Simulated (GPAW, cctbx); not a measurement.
## How far are the atoms of GaPt3 from free atoms?

Question: by how much does bonding change the X-ray structure factors of GaPt3, and what does a routine refinement make of it?

The structure was built from the Cu3Au structure type, with a starting volume within about 10 % of a database entry's, and then relaxed; it need not be the stable form. All numbers below are calculated.

## Step 1: Relax the structure

The density hangs on the geometry, so cell and atoms are relaxed first, with the symmetry held. The cutoff is set higher than for the density because stress converges slowly with plane waves.

Settings: GPAW 26.7.0, PBE, 570 eV, 5×5×5 k-points, Fermi–Dirac width 0.1 eV, BFGS to 0.03 eV/Å.

```text
cell
1.0
     3.859390228    0.000000000    0.000000000
     0.000000000    3.859390228    0.000000000
     0.000000000    0.000000000    3.859390228
Ga Pt
1 3
Direct
0.000000000 0.000000000 0.000000000
0.000000000 0.500000000 0.500000000
0.500000000 0.000000000 0.500000000
0.500000000 0.500000000 0.000000000
```

```console
$ OMP_NUM_THREADS=1 mpirun -n 4 gpaw python run.py > gpaw.log
```

```text
BFGS:    0      -23.833804        1.462867
BFGS:    1      -23.913591        1.078676
BFGS:    2      -24.015572        0.097065
BFGS:    3      -24.016548        0.008036
cell  3.9426 3.9426 3.9426  90.00 90.00 90.00
volume 61.286 A^3, largest force 0.000 eV/A, largest stress 0.08 GPa
```

After 3 steps the volume has changed by +6.6 % and the energy by -0.183 eV; the largest stress left is 0.08 GPa. It took 34 s on 4 cores of Arm Neoverse N1 (shared host), peak memory 0.73 GiB.

Relaxed structure: Pm-3m (no. 221), a = 3.9426 Å, b = 3.9426 Å, c = 3.9426 Å, α = 90.00°, β = 90.00°, γ = 90.00°.

```
atom  mult.  x    y    z
 Pt1      3  0  1/2  1/2
 Ga1      1  0    0    0
```

## Step 2: The all-electron density

X-rays see the whole electron density, so the PAW density is rebuilt with its core regions. Subtracting spherical free atoms from the same code cancels the cores and leaves the deformation density Δρ, the part due to bonding.

Settings: PBE, 450 eV, 6×6×6 k-points, Fermi–Dirac width 0.1 eV; primitive cell of 4 atoms.

```console
$ OMP_NUM_THREADS=1 mpirun -n 4 gpaw python run.py > gpaw.log
```

```text
|iter:   1|       0s |  -25.366477 | +0.25 |       |
|iter:   2|       1s |  -25.083641 | -2.09 | -1.15 |
|iter:   3|       1s |  -24.085683 | -1.20 | -1.18 |
...
|iter:   8|       4s |  -23.956964c| -6.56 | -3.97 |
|iter:   9|       5s |  -23.956968c| -7.14 | -4.42c|
|iter:  10|       5s |  -23.956968c| -7.98c| -5.35c|
```

```text
grid (40, 40, 40)  electrons 265.000  moved by bonding 1.072 e
deformation density beyond 0.5 A of the nuclei: max 0.188, min -0.261 e/A^3
atom        x       y       z   Voronoi charge  moment
Pt1    0.0000  0.5000  0.5000     -0.015       0.00
Pt2    0.5000  0.0000  0.5000     -0.015       0.00
Pt3    0.5000  0.5000  0.0000     -0.015       0.00
Ga4    0.0000  0.0000  0.0000      0.045       0.00
mean inner potential of superposed free atoms 30.966 V
total magnetic moment 0.000 muB
```

Deformation density in a plane through the shortest contact of the Pt atom at the origin, in 0.01 e/Å³ (clipped at ±99); x from -1.6 to 4.4 Å, y from 2.4 down to -2.4 Å:

```text
  3   3  -3  -2   .  20  -1   3   3  -1  20   .  -2  -3   3   3
  2   2   0  -3 -13  -1   0   2   2   0  -1 -13  -3   0   2   2
  1   1   2   3   2   3   2   2   2   2   3   2   3   2   1   1
  1   1   2   3   3   3   2   2   2   2   3   3   3   2   1   1
  2   2   0  -3 -12  -1   0   2   2   0  -1 -12  -3   0   2   2
  3   3  -3  -2   .  20  -1   3   3  -1  20   .  -2  -3   3   3
  2   3 -12   .   .   . -12   2   2 -12   .   .   . -12   3   2
  3   3  -1  19   .  -2  -3   3   3  -3  -2   .  19  -1   3   3
  2   2   0  -1 -12  -3   0   2   2   0  -3 -12  -1   0   2   2
  2   2   2   3   3   3   2   1   1   2   3   3   3   2   2   2
  2   2   2   3   2   3   2   1   1   2   3   2   3   2   2   2
  2   2   0  -1 -13  -3   0   2   2   0  -3 -13  -1   0   2   2
  3   3  -2  19   .  -2  -3   3   3  -3  -2   .  19  -2   3   3
```

Atoms in or within 0.15 Å of the plane: Pt (0.0, 0.0), Pt (2.8, 0.0) Å. Dots mark points within about 0.45 Å of a nucleus; large values next to them are atomic features.

Pt gains most (-0.01 e) and Ga loses most (+0.04 e), as electronegativity suggests. Along the shortest contact from the Pt atom at the map's origin, Pt–Pt at 2.79 Å, Δρ is +0.05 e/Å³ at the midpoint: little piles up between the atoms, as is usual in a metallic crystal, which this run finds. At the midpoints of other shortest contacts it is +0.03 (Pt–Ga, 2.79 Å) e/Å³. Point values carry grid noise of about 0.01 e/Å³. The run needed 10 iterations, 14 s.

## Step 3: From the density to structure factors

The Fourier components of Δρ, added to those of the free atoms, give the static X-ray structure factors; the Mott–Bethe relation turns them into the Fourier components V of the potential that fast electrons feel.

```text
static structure factors of the conventional cell: F in electrons, V (Mott-Bethe) in volts
   h  k  l      d  |F| table  |F| free   |F| DFT   change   |V| free  |V| DFT  change %
   0  1  0  3.9426    44.505    44.419    44.403   -0.015     3.001    3.019      0.6
   0  1  1  2.7878    42.284    42.242    42.208   -0.035     2.766    2.786      0.7
   1  1  1  2.2763   218.348   218.172   217.617   -0.555    18.147   18.362      1.2
   0  2  0  1.9713   209.218   208.962   208.481   -0.481    16.287   16.427      0.9
   0  2  1  1.7632    37.755    37.794    37.771   -0.023     2.141    2.146      0.2
   1  2  1  1.6096    36.706    36.741    36.633   -0.107     1.988    2.009      1.0
   0  2  2  1.3939   183.214   182.950   182.996    0.045    11.924   11.917     -0.1
   1  2  2  1.3142    34.263    34.298    34.231   -0.067     1.641    1.649      0.5
   0  3  0  1.3142    34.263    34.298    34.180   -0.118     1.641    1.656      0.9
   0  3  1  1.2468    33.610    33.651    33.673    0.022     1.552    1.549     -0.2
   1  3  1  1.1887   169.616   169.514   169.686    0.172    10.092   10.074     -0.2
   2  2  2  1.1381   165.783   165.723   165.818    0.095     9.618    9.609     -0.1
   0  3  2  1.0935    31.973    32.028    32.013   -0.014     1.339    1.340      0.1
   1  3  2  1.0537    31.510    31.566    31.593    0.027     1.282    1.279     -0.2
```

The largest X-ray change is -0.56 e on 111, 0.3 % of |F|. For electrons V goes as (Z − F)/g², so a change of F counts against Z − F, which is small at low angle and wherever the atoms' terms cancel: |V| of 111 moves by +1.2 % (18.15 to 18.36 V) against -0.3 % in |F|. The tabulated Hartree–Fock atoms differ from the free DFT atoms by up to 0.26 e, so the choice of reference atom matters too.

## Step 4: Refining ordinary atoms against data with bonding

Routine crystallography fits spherical atoms. To see the bias, intensities are simulated from tabulated atoms plus the DFT change ΔF, so that bonding alone can misfit (2800 reflections of the full sphere, merged to the counts below, to 0.45 Å, 1 % proportional noise plus counting noise, assumed isotropic U as listed, Δρ smeared by the mean U) and refined with cctbx over different ranges.

```
                    range  data      R1  GooF  U Pt1 (true 0.0053)  U Ga1 (true 0.0076)  largest shift (Å)  Δρ max, min (e/Å³)
                 all data   101  0.0021  0.96               0.0053               0.0076             0.0000         0.29, -0.31
 low resolution, d > 0.84    23  0.0017  0.79               0.0053               0.0076             0.0000         0.24, -0.16
     high order, d < 0.75    71  0.0021  0.91               0.0053               0.0076             0.0000         0.21, -0.41
occupancies free, d > 0.7    33  0.0020  1.05               0.0053               0.0075             0.0000         0.23, -0.23
```

With all data GooF is 0.96, so at this noise the bonding hardly shows; the top residual peak, near noise level, lies 1.28 Å from Pt and 1.59 Å from Ga, between them. No U is off by more than 3 s.u. at low resolution. Symmetry fixes every coordinate, so the shifts are zero by construction. With Pt1 held at 1 and the scale free, the other occupancies refine to Ga1 0.999(0.003), within three s.u. of full.

## Step 5: Answer

Bonding moves 1.07 e in the primitive cell of GaPt3 and changes the structure factors of the conventional cell in the table above by at most 0.56 e (111, 0.3 %), and among reflections above 2 % of the strongest by up to 0.3 % (030). The shortest bond, Pt–Pt, has Δρ = +0.05 e/Å³ at its midpoint, with no localised bond charge. With all data GooF is 0.96, so at this noise the bonding hardly shows. Limits: static density, frozen cores, no spin–orbit coupling.

[Outputs are excerpts: Python notices, other lines and further rows are left out; steps that failed or that the build refused (PBEsol, TPSS) are not shown.]

[Logs are printed without paths, hosts, clocks, repeated set-up lines and the standing remarks that a program may print on its own settings, such as how far it seeks lower states.]
